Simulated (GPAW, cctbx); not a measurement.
# TePb under hydrostatic strain (HSE06): the 111 structure factor

Question: how do the X-ray and electron structure factors of 111 follow the lattice constant, and does the bonding part keep its size?

TePb (Fm-3m, 8 atoms in the cube) is run at 7 fixed lattice constants; settings at the smallest: HSE06, 500 eV, 4×4×4 k-points, Fermi–Dirac width 0.02 eV. All densities: GPAW, HSE06, all-electron density rebuilt from PAW with PBE cores, static atoms, no spin–orbit coupling; “free” means superposed spherical PBE atoms. The hybrid runs use crystal symmetry and one coarse mesh, with no separate check of either. F and V are absolute values.

```
 a (Å)   d (Å)  F free (e)  F crystal (e)  ΔF (e)  V free (V)  V crystal (V)  Δρ at the bond midpoint (e/Å³)
6.2976  3.6359      115.55         115.00   -0.54       1.080          1.212                           +0.03
6.3960  3.6927      115.66         115.07   -0.59       1.036          1.179                           +0.03
6.4813  3.7420      115.76         115.11   -0.64       1.001          1.152                           +0.03
6.5600  3.7874      115.84         115.15   -0.69       0.969          1.129                           +0.03
6.6453  3.8367      115.93         115.19   -0.74       0.936          1.106                           +0.03
6.8224  3.9389      116.10         115.26   -0.84       0.874          1.062                           +0.02
```

**Problem.** Fit |V(111)| of the crystal against a and predict it at a = 6.7306 Å.

Take x = a − 6.6. Least squares by hand for |V| = A + B·x, n = 6: Σx = -0.39740, Σy = 6.8400, Σx² = 0.200265, Σxy = -0.5026. B = (nΣxy − ΣxΣy)/(nΣx² − (Σx)²) = -0.2852, A = (Σy − BΣx)/n = 1.1211. Residuals: +0.005, 0.000, -0.003, -0.004, -0.002, +0.004 V.

At x = 0.1306 the line gives 1.084 V.

A parabola through the same points has an x² coefficient of +0.1148 (r.m.s. residual 0.000, against 0.003 for the line) and gives 1.084 V.

The withheld run gives 1.084 V: the line misses by 0.000 and the parabola by 0.000 V, on a range of 0.150 V across the series. The line's close hit is chance: its residuals are curved and cross zero near this point. Its full row: a (Å) 6.7306, d (Å) 3.8859, F free (e) 116.01, F crystal (e) 115.22, ΔF (e) -0.79, V free (V) 0.905, V crystal (V) 1.084, Δρ at the bond midpoint (e/Å³) +0.02.

|V| falls by 0.019 V, or 1.7 %, for each per cent of expansion. The bonding part ΔF goes from -0.54 e at the smallest cell to -0.84 e at the largest, so it grows as the cell expands. In V it is worth +12.2 to +21.5 %.

Wall times in the study that this comes from, which may hold more runs than are used here (TePb), on shared hosts:

| program | run | level | atoms | k-mesh | cutoff | hardware | runs | wall time |
| --- | --- | --- | --- | --- | --- | --- | --- | --- |
| GPAW | SCF and density | HSE06 | 2 | 4×4×4 | 500 eV | 4 MPI ranks of Arm Neoverse N1 | 7 | 16 to 24 min each |
| cctbx | structure factors | – | – | – | – | 1 thread of Arm Neoverse N1 | 7 | 0.44 to 1 s each |

Each time is that of one step. Some steps read the files of earlier runs, which need not all be listed here.

[Logs are printed without paths, hosts, clocks, repeated set-up lines and the standing remarks that a program may print on its own settings, such as how far it seeks lower states.]
